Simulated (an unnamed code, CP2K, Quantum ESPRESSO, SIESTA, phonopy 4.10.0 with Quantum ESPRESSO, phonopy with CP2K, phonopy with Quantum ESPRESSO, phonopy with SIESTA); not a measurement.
**SnO2 (P-3m1): modes at Γ in several programs**

Aim: the zone-centre modes of SnO2 (P-3m1) from the forces on displaced atoms, in more than one program.

Main program and level: Quantum ESPRESSO 7.5; DFT LDA, scalar-relativistic, plane waves, PseudoDojo norm-conserving pseudopotentials (first level).

## (1) Set-up

The cell holds 3 atoms: 1 Sn and 2 O. Cell: a = 3.320 Å, b = 3.320 Å, c = 20.000 Å, α = 90.0°, β = 90.0°, γ = 120.0°. Vacuum lies along c.

## (2) A first look

A cheap run with smearing and empty bands tells whether the crystal has a gap, which sets the smearing width and the k meshes later on.

This step: DFT LDA, scalar-relativistic, plane waves, PAW; PAW set soft_1 (unnamed code).

File input.yaml:

```yaml
crystal:
  lattice:
    - [3.32, 0.0, 0.0]
    - [-1.66, 2.8752, 0.0]
    - [0.0, 0.0, 20.0]
  atoms:
    - { symbol: Sn, position: [0.0, 0.0, 0.5] }
    - { symbol: O, position: [0.333333, 0.666667, 0.55635] }
    - { symbol: O, position: [0.666667, 0.333333, 0.44365] }
kpoints:
  mp_grid: { grid: [6, 6, 1] }
hamiltonian:
  xc: lda
  pseudopotentials: { kind: paw, paw: { folder: soft_1 }, xc_functional: pbe }
scf:
  occupations: { method: gaussian, width: 0.1 }
output:
  forces: true
  stress: true
  eigenvalues: true
```

Run with:

```console
$ dft run input.yaml --threads 2 --pin off --max-ram 5120MiB --backend cpu --events-out ev --progress --plain --runs-dir out
```

Numbers of over 12 decimals in the logs are rounded to 6 here.

Log:

```text
Warning: the atoms were moved onto the symmetric positions of the space group found under crystal.symmetry.tolerance 1.0e-5 (fractional; no operation is sought that the atoms, as they stand in a round, miss by more than twice it, and no atom is moved by as much as it), and the run uses the moved positions. Before a round's move an operation carried an atom to 3.32e-6 Å from where it should land, the largest such dist [...]
Engine: dft, aarch64-unknown-linux-gnu
Pseudopotentials: kind: paw
Pseudopotential: Sn, paw, valence charge 14, recommended cutoff 420 eV (normal), soft_1/Sn.paw
Pseudopotential: O, paw, valence charge 6, recommended cutoff 420 eV (normal), soft_1/O.paw
Functional definition: SPW92
  exchange = slater_x
  correlation = pw_c
Crystal: 3 atoms, lattice volume = 190.913 Å³
Basis set: ecut = 420 eV, 3823 PW (Γ)
Bands: 17, of which v1, the nominal top of the filled ones, is band 13 counted from 1 (12 counted from 0)
[...]
E_core_change = 0.618734  (= ΣΔE_core)
  E_smearing   = -0.000000  (= −TS)
  E_closure    = -0.000000  (closes the sum)
  Σ components = -6988.854528   (vs F -6988.854528, Δ=0.00e0)
--- Forces (eV/Å), atoms counted from 1 ---
  atom   1  Sn     0.00000000     0.00000000     0.00000000
  atom   2  O     -0.00000000     0.00000000    -2.25156523
  atom   3  O      0.00000000    -0.00000000     2.25156523
  max |Σ_I F_I| component: 1.85e-17 eV/Å
--- Stress (GPa, compression-positive) ---
       -5.629998      -0.000000      -0.000000
        0.000000      -5.629998       0.000000
       -0.000000       0.000000      -4.262166
  P = ⅓ Tr σ = -5.1741 GPa (-51.741 kbar)
--- Band table (eV; the first three rows and the last of 7) ---
  k-point 0: bands = [... 9 lower, -6.4249, -6.0877, -6.0877, -5.8829, -3.5938, -0.5325, 3.0384, 3.1786]
  k-point 1: bands = [... 9 lower, -6.8816, -6.5197, -5.9547, -5.7106, -2.6847, 0.3898, 2.9639, 3.6544]
  k-point 2: bands = [... 9 lower, -7.5253, -6.7310, -5.9125, -5.6401, -1.6718, 0.9768, 3.0213, 4.8601]
  k-point 6: bands = [... 9 lower, -8.6201, -7.8258, -5.7293, -5.7293, -0.8427, 2.9866, 2.9866, 3.5626]
[key lines of the parts left out:]
SCF converged after 8 iterations
Free energy (F): -6988.854528 eV
Fermi energy:    -4.582188 eV
```

Run time: 1.5 s. Hardware: 2 threads of Arm Neoverse V1, shared host; peak memory 0.34 GiB.

Worked out from the results:

| Property | Result |
| --- | --- |
| gap on the k-mesh | 1.989 eV |
| area per atom | 3.182 Å² |

A gap of 2.0 eV opens on this mesh, so the crystal is taken as an insulator.

## (3) Relaxing the cell, Quantum ESPRESSO LDA

A level has its own equilibrium cell, which is sought here; levels that aren't relaxed below take the first one's cell. Plane waves with PseudoDojo NC potentials: the basis doesn't move with the atoms and converges with the cutoff.

This step: DFT LDA, scalar-relativistic, plane waves, PseudoDojo norm-conserving pseudopotentials (Quantum ESPRESSO 7.5).

File relax.py:

```python
import os
import numpy as np
from ase.io import read, write
from ase.calculators.espresso import Espresso, EspressoProfile
from ase.constraints import FixSymmetry
from ase.optimize import BFGS
from ase.filters import FrechetCellFilter

def calculator(label):
    return Espresso(profile=EspressoProfile(command='mpirun -n 2 pw.x -nk 2', pseudo_dir=os.path.abspath('pseudo')), directory=label,
                    pseudopotentials={'Sn': 'Sn.upf', 'O': 'O.upf'}, kpts=(9, 9, 1),
                    input_data=dict(ecutwfc=88.0, ecutrho=352.0, occupations='smearing', smearing='gaussian', degauss=0.002, conv_thr=1e-10,
                                    mixing_beta=0.7, electron_maxstep=200, tprnfor=True, tstress=True))

atoms = read('POSCAR')
atoms.set_constraint(FixSymmetry(atoms, symprec=1e-3))
atoms.calc = calculator('relax')
opt = BFGS(FrechetCellFilter(atoms, mask=[1, 1, 0, 0, 0, 1]), trajectory='relax.traj')
if not opt.run(fmax=0.002, steps=80):
    raise RuntimeError('relaxation not converged')
print('cell', atoms.cell.cellpar().round(4), 'volume per atom', round(atoms.get_volume() / len(atoms), 4))
```

File POSCAR:

```
Sn O 
 1.0000000000000000
     3.3199999999999998    0.0000000000000000    0.0000000000000000
    -1.6599999999999999    2.8752000000000000    0.0000000000000000
     0.0000000000000000    0.0000000000000000   20.0000000000000000
 Sn  O  
   1   2
Direct
  0.0000000000000000  0.0000000000000000  0.5000000000000000
  0.3333330000000000  0.6666670000000000  0.5563500000000000
  0.6666670000000001  0.3333330000000000  0.4436500000000000
```

Run with:

```console
$ python relax.py
```

Log:

```text
[clock times left out]
Step          Energy          fmax
BFGS:    0    -3036.008889        2.220695
BFGS:    1    -3036.261895        1.826712
BFGS:    2    -3036.582972        1.064818
BFGS:    3    -3036.665936        0.238725
BFGS:    4    -3036.671024        0.027503
BFGS:    5    -3036.671072        0.004862
BFGS:    6    -3036.671073        0.004114
BFGS:    7    -3036.671078        0.000321
cell [  3.1753   3.1753  20.      90.      90.     120.    ] volume per atom 58.2131
```

The steps of the relaxation:

```
step  energy less that of the first step (eV)  largest force (eV/Å)  volume (Å³)
   1                                   0.0000                2.2207       190.91
   2                                  -0.2530                1.8267       186.99
   3                                  -0.5741                1.0400       169.61
   4                                  -0.6570                0.2387       175.82
   5                                  -0.6621                0.0275       174.68
   6                                  -0.6622                0.0036       174.56
   7                                  -0.6622                0.0035       174.57
   8                                  -0.6622                0.0002       174.64
```

```
cell as run  before  after  change
      a (Å)   3.320  3.175  -4.4 %
      b (Å)   3.320  3.175  -4.4 %
```

The atoms that moved most (Å, along periodic axes as changes of fractional coordinates times the final cell, across vacuum about the mean position):

```csv
atom,dx,dy,dz,length
O3,0.000,0.000,0.138,0.138
O2,0.000,0.000,-0.138,0.138
```

The relaxed structure:

```
CELL_PARAMETERS angstrom
3.17534 0.00000 0.00000
-1.58767 2.74993 0.00000
0.00000 0.00000 20.00000
ATOMIC_POSITIONS crystal
Sn 0.00000 0.00000 0.50000
O 0.33333 0.66667 0.54947
O 0.66667 0.33333 0.45053
```

Numbers from this step:

| Item | Value |
| --- | --- |
| area per atom | 2.911 Å² |

The cutoff is raised for this step, since the stress converges more slowly than the forces and a low one would shrink the cell.

## (4) Displaced cells, Quantum ESPRESSO LDA (own cell)

At the zone centre all cells move alike, so single atoms of the unit cell are moved, by 0.02 Å along the few directions that symmetry leaves unlike. In this tall cell the chosen directions point almost along c, so the in-plane shifts are only some thousandths of an Å and the in-plane and shear modes carry more noise.

File forces.py:

```python
import os
import numpy as np
from ase.io import read, write
from ase.calculators.espresso import Espresso, EspressoProfile
from glob import glob

def calculator(label):
    return Espresso(profile=EspressoProfile(command='mpirun -n 2 pw.x -nk 2', pseudo_dir=os.path.abspath('pseudo')), directory=label,
                    pseudopotentials={'Sn': 'Sn.upf', 'O': 'O.upf'}, kpts=(9, 9, 1),
                    input_data=dict(ecutwfc=72.0, ecutrho=288.0, occupations='smearing', smearing='gaussian', degauss=0.002, conv_thr=1e-10,
                                    mixing_beta=0.7, electron_maxstep=200, tprnfor=True, tstress=False))

forces = []
for name in sorted(glob('POSCAR-*')):
    atoms = read(name, format='vasp')
    atoms.calc = calculator(name.replace('POSCAR', 'disp'))
    forces.append(atoms.get_forces())
    print(name, 'energy', round(atoms.get_potential_energy(), 6), 'eV  largest force', round(float(abs(forces[-1]).max()), 5), 'eV/A', flush=True)
np.save('forces.npy', np.array(forces))
```

File POSCAR:

```
Sn O 
 1.0000000000000000
     3.1753429978470087    0.0000000000000000    0.0000000000000000
    -1.5876714989235043    2.7499277018645456    0.0000000000000000
     0.0000000000000000    0.0000000000000000   20.0000000000000000
 Sn  O  
   1   2
Direct
  0.0000000000000000  0.0000000000000000  0.5000000000000000
  0.3333333333333333  0.6666666666666666  0.5494727000000000
  0.6666666666666666  0.3333333333333333  0.4505273000000000
```

File displace.py:

```python
import phonopy
from phonopy.interface.calculator import read_crystal_structure, write_supercells_with_displacements

cell, info = read_crystal_structure('POSCAR', interface_mode='vasp')
ph = phonopy.Phonopy(cell, supercell_matrix=[1, 1, 1], primitive_matrix='P')
ph.generate_displacements(distance=0.02)
write_supercells_with_displacements('vasp', ph.supercell, ph.supercells_with_displacements)
ph.save('phonopy_disp.yaml')
print(len(ph.supercells_with_displacements), 'displaced supercells of', len(ph.supercell), 'atoms')
```

Run with:

```console
$ python displace.py
$ python forces.py
```

Log:

```text
POSCAR-001 energy -3036.645961 eV  largest force 0.5349 eV/A
POSCAR-002 energy -3036.648488 eV  largest force 0.2778 eV/A
POSCAR-003 energy -3036.6486 eV  largest force 0.27479 eV/A
```

The largest force components lie between 0.27 and 0.53 eV/Å.

## (5) From forces to phonons, Quantum ESPRESSO LDA (own cell)

Forces over shifts give the constants, symmetry fills in the rest, and the drift of the forces is removed so that the acoustic modes vanish at Γ.

File phonons.py:

```python
import numpy as np
import phonopy

ph = phonopy.load('phonopy_disp.yaml', produce_fc=False, is_nac=False)
f = np.load('forces.npy')
ph.forces = f - f.mean(axis=1, keepdims=True)
ph.produce_force_constants()
ph.symmetrize_force_constants()
ph.run_qpoints([[0, 0, 0]])
print('THz', np.round(ph.qpoints.frequencies[0], 3))
ph.set_irreps([0, 0, 0], degeneracy_tolerance=0.05)
ph.show_irreps()
```

Run with:

```console
$ python phonons.py
```

Log:

```text
THz [-0.    -0.     0.    12.499 12.499 13.833 13.833 14.85  16.204]

-------------------------------
  Irreducible representations
-------------------------------
q-point: [0. 0. 0.]
Point group: -3m
Point group at q-point: -3m

Original rotation matrices:

     1         2         3         4         5         6
 --------  --------  --------  --------  --------  --------
  1  0  0  -1  0  0   0 -1  0   0  1  0  -1  1  0   1 -1  0
  0  1  0   0 -1  0   1 -1  0  -1  1  0  -1  0  0   1  0  0
  0  0  1   0  0 -1   0  0  1   0  0 -1   0  0  1   0  0 -1

     7         8         9        10        11        12
 --------  --------  --------  --------  --------  --------
  0  1  0   0 -1  0   1 -1  0  -1  1  0  -1  0  0   1  0  0
  1  0  0  -1  0  0   0 -1  0   0  1  0  -1  1  0   1 -1  0
  0  0 -1   0  0  1   0  0 -1   0  0  1   0  0 -1   0  0  1

Transformation matrix:

 1.000 -0.000  0.000
 0.000  1.000  0.000
 0.000  0.000  1.000

Rotation matrices after transformation matrix:

     E         i        C3        S6        C3        S6
 --------  --------  --------  --------  --------  --------
  1  0  0  -1  0  0   0 -1  0   0  1  0  -1  1  0   1 -1  0
  0  1  0   0 -1  0   1 -1  0  -1  1  0  -1  0  0   1  0  0
  0  0  1   0  0 -1   0  0  1   0  0 -1   0  0  1   0  0 -1

    C2'       sgd       C2'       sgd       C2'       sgd
 --------  --------  --------  --------  --------  --------
  0  1  0   0 -1  0   1 -1  0  -1  1  0  -1  0  0   1  0  0
  1  0  0  -1  0  0   0 -1  0   0  1  0  -1  1  0   1 -1  0
  0  0 -1   0  0  1   0  0 -1   0  0  1   0  0 -1   0  0  1

Character table:

  1 (  -0.000): Not found. Try adjusting tolerance value in IRREPS.
    ( 3,   0.0) ( 3, 180.0) ( 0,   0.0) ( 0,   0.0) ( 0,   0.0) ( 0,   0.0)
    ( 1, 180.0) ( 1,   0.0) ( 1, 180.0) ( 1,   0.0) ( 1, 180.0) ( 1,   0.0)

  4 (  12.499): Eu
    ( 2,   0.0) ( 2, 180.0) ( 1, 180.0) ( 1,   0.0) ( 1, 180.0) ( 1,   0.0)
    ( 0,   0.0) ( 0,   0.0) ( 0,   0.0) ( 0,   0.0) ( 0,   0.0) ( 0,   0.0)

  6 (  13.833): Eg
    ( 2,   0.0) ( 2,   0.0) ( 1, 180.0) ( 1, 180.0) ( 1, 180.0) ( 1, 180.0)
    ( 0,   0.0) ( 0,   0.0) ( 0,   0.0) ( 0,   0.0) ( 0,   0.0) ( 0,   0.0)

  8 (  14.850): A1g
    ( 1,   0.0) ( 1,   0.0) ( 1,   0.0) ( 1,   0.0) ( 1,   0.0) ( 1,   0.0)
    ( 1,   0.0) ( 1,   0.0) ( 1,   0.0) ( 1,   0.0) ( 1,   0.0) ( 1,   0.0)

  9 (  16.204): A2u
    ( 1,   0.0) ( 1, 180.0) ( 1,   0.0) ( 1, 180.0) ( 1,   0.0) ( 1, 180.0)
    ( 1, 180.0) ( 1,   0.0) ( 1, 180.0) ( 1,   0.0) ( 1, 180.0) ( 1,   0.0)
```

Worked out from the results:

- highest optical zone-centre mode (no LO-TO term): 540.5 cm⁻¹
- lowest optical zone-centre mode: 416.9 cm⁻¹

No LO-TO term; unit eigenvectors of the mass-weighted matrix. Modes at Γ, with each element's share of the kinetic energy:

```
mode  frequency (cm⁻¹)  Sn %  O %
   1               0.0    79   21
   2               0.0    79   21
   3               0.0    79   21
   4             416.9    21   79
   5             416.9    21   79
   6             461.4     0  100
   7             461.4     0  100
   8             495.3     0  100
   9             540.5    21   79
```

Displacements in mode 5 (416.9 cm⁻¹), the largest set to 1:
```
Sn1 -0.06 -0.27  0.00
O2   0.23  1.00  0.00
O3   0.23  1.00  0.00
```

Displacements in mode 7 (461.4 cm⁻¹), the largest set to 1:
```
Sn1  0.00  0.00  0.00
O2  -0.04  1.00  0.00
O3   0.04 -1.00  0.00
```

The lowest optical mode at Γ lies at 417 cm⁻¹.

## (6) Relaxing the atoms, SIESTA LDA TZP

The cell is kept, and the atoms are brought to rest at this level, so that the force constants belong to its own geometry. Strictly confined atomic orbitals (TZP) keep the basis small; forces then carry an error of the basis and a ripple from the real-space grid.

This step: DFT LDA, numerical atomic orbitals (TZP), PseudoDojo norm-conserving pseudopotentials converted to PSML (SIESTA 5.4.2).

File relax.py:

```python
import os
import numpy as np
from ase.io import read, write
from ase.units import Rydberg
from ase.calculators.siesta import Siesta
from ase.calculators.siesta.parameters import Species
from ase.constraints import FixSymmetry
from ase.optimize import BFGS

def calculator(label):
    return Siesta(label='siesta', directory=label, command='mpirun -n 2 siesta < PREFIX.fdf > PREFIX.out', xc='PW92', basis_set='TZP',
                  energy_shift=0.002 * Rydberg, mesh_cutoff=800 * Rydberg, spin='non-polarized', pseudo_path=os.path.abspath('pseudo'), symlink_pseudos=True,
                  species=[Species(symbol=e, basis_set='TZP', pseudopotential=e + '.psml') for e in ['Sn', 'O']],
                  fdf_arguments={'kgrid.MonkhorstPack': ['9 0 0 0.0', '0 9 0 0.0', '0 0 1 0.0'], 'SCF.DM.Tolerance': 1e-6, 'MaxSCFIterations': 200, 'SCF.MustConverge': True,
                                 'ElectronicTemperature': '0.01 eV', 'SCF.Mixer.Weight': 0.2, 'SCF.Mixer.History': 8, 'Diag.ParallelOverK': True,
                                 'Grid.CellSampling': ['0.5 0.5 0.0', '0.5 0.0 0.5', '0.0 0.5 0.5']})

atoms = read('POSCAR')
atoms.set_constraint(FixSymmetry(atoms, symprec=1e-3))
atoms.calc = calculator('relax')
opt = BFGS(atoms, trajectory='relax.traj')
if not opt.run(fmax=0.002, steps=80):
    raise RuntimeError('relaxation not converged')
print('cell', atoms.cell.cellpar().round(4), 'volume per atom', round(atoms.get_volume() / len(atoms), 4))
```

POSCAR is that of step 4.

Run with:

```console
$ python relax.py
```

Log:

```text
[clock times left out]
Step          Energy          fmax
BFGS:    0    -3035.626795        0.446599
BFGS:    1    -3035.631885        0.351137
BFGS:    2    -3035.640188        0.004860
BFGS:    3    -3035.640190        0.000029
cell [  3.1753   3.1753  20.      90.      90.     120.    ] volume per atom 58.2131
```

The steps of the relaxation:

```csv
step,energy less that of the first step (eV),largest force (eV/Å)
1,0.0000,0.4466
2,-0.0051,0.3511
3,-0.0134,0.0049
4,-0.0134,0.0000
```

The atoms that moved most (Å):

| atom | dx | dy | dz | length |
| --- | --- | --- | --- | --- |
| O3 | 0.000 | 0.000 | -0.030 | 0.030 |
| O2 | 0.000 | 0.000 | 0.030 | 0.030 |

The relaxed structure:

```
Sn O
1.0
     3.17534    0.00000    0.00000
    -1.58767    2.74993    0.00000
     0.00000    0.00000   20.00000
Sn O
1 2
Direct
  0.00000 0.00000 0.50000
  0.33333 0.66667 0.55098
  0.66667 0.33333 0.44902
```

The free energy falls by 4.5 meV an atom, and the optimiser's largest gradient ends at 2.9e-5 eV/Å.

## (7) Displaced cells, SIESTA LDA TZP

In this tall cell the chosen directions point almost along c, so the in-plane shifts are only some thousandths of an Å and the in-plane and shear modes carry more noise.

File forces.py:

```python
import os
import numpy as np
from ase.io import read, write
from ase.units import Rydberg
from ase.calculators.siesta import Siesta
from ase.calculators.siesta.parameters import Species
from glob import glob

def calculator(label):
    return Siesta(label='siesta', directory=label, command='mpirun -n 2 siesta < PREFIX.fdf > PREFIX.out', xc='PW92', basis_set='TZP',
                  energy_shift=0.002 * Rydberg, mesh_cutoff=800 * Rydberg, spin='non-polarized', pseudo_path=os.path.abspath('pseudo'), symlink_pseudos=True,
                  species=[Species(symbol=e, basis_set='TZP', pseudopotential=e + '.psml') for e in ['Sn', 'O']],
                  fdf_arguments={'kgrid.MonkhorstPack': ['9 0 0 0.0', '0 9 0 0.0', '0 0 1 0.0'], 'SCF.DM.Tolerance': 1e-6, 'MaxSCFIterations': 200, 'SCF.MustConverge': True,
                                 'ElectronicTemperature': '0.01 eV', 'SCF.Mixer.Weight': 0.2, 'SCF.Mixer.History': 8, 'Diag.ParallelOverK': True,
                                 'Grid.CellSampling': ['0.5 0.5 0.0', '0.5 0.0 0.5', '0.0 0.5 0.5']})

forces = []
for name in sorted(glob('POSCAR-*')):
    atoms = read(name, format='vasp')
    atoms.calc = calculator(name.replace('POSCAR', 'disp'))
    forces.append(atoms.get_forces())
    print(name, 'energy', round(atoms.get_potential_energy(), 6), 'eV  largest force', round(float(abs(forces[-1]).max()), 5), 'eV/A', flush=True)
np.save('forces.npy', np.array(forces))
```

Edit POSCAR of step 6 so:

```diff
@@ -9,3 +9,3 @@
   0.0000000000000000  0.0000000000000000  0.5000000000000000
-  0.3333333333333333  0.6666666666666666  0.5494727000000000
-  0.6666666666666666  0.3333333333333333  0.4505273000000000
+  0.3333333333333333  0.6666666666666666  0.5509815000000000
+  0.6666666666666666  0.3333333333333333  0.4490185000000000
```

displace.py is that of step 4.

Run with:

```console
$ python displace.py
$ python forces.py
```

Log:

```text
POSCAR-001 energy -3035.6345 eV  largest force 0.56802 eV/A
POSCAR-002 energy -3035.637327 eV  largest force 0.2841 eV/A
POSCAR-003 energy -3035.637306 eV  largest force 0.28752 eV/A
```

Numbers from this step:

```yaml
net_force_left_over_by_displaced_cell: 8.00e-5, 5.90e-4, 2.00e-4 eV/Å
```

The largest force components lie between 0.28 and 0.57 eV/Å.

[end of part 1 of 2]

[Host names and launcher messages were left out of these logs when they were recorded.]

[Logs are printed without paths, hosts, clocks, repeated set-up lines and the standing remarks that a program may print on its own settings, such as how far it seeks lower states.]

[Hosts, paths, dates, database ids (printed as entryN), source tags and the programs' standing remarks are cut or masked in the printed files.]
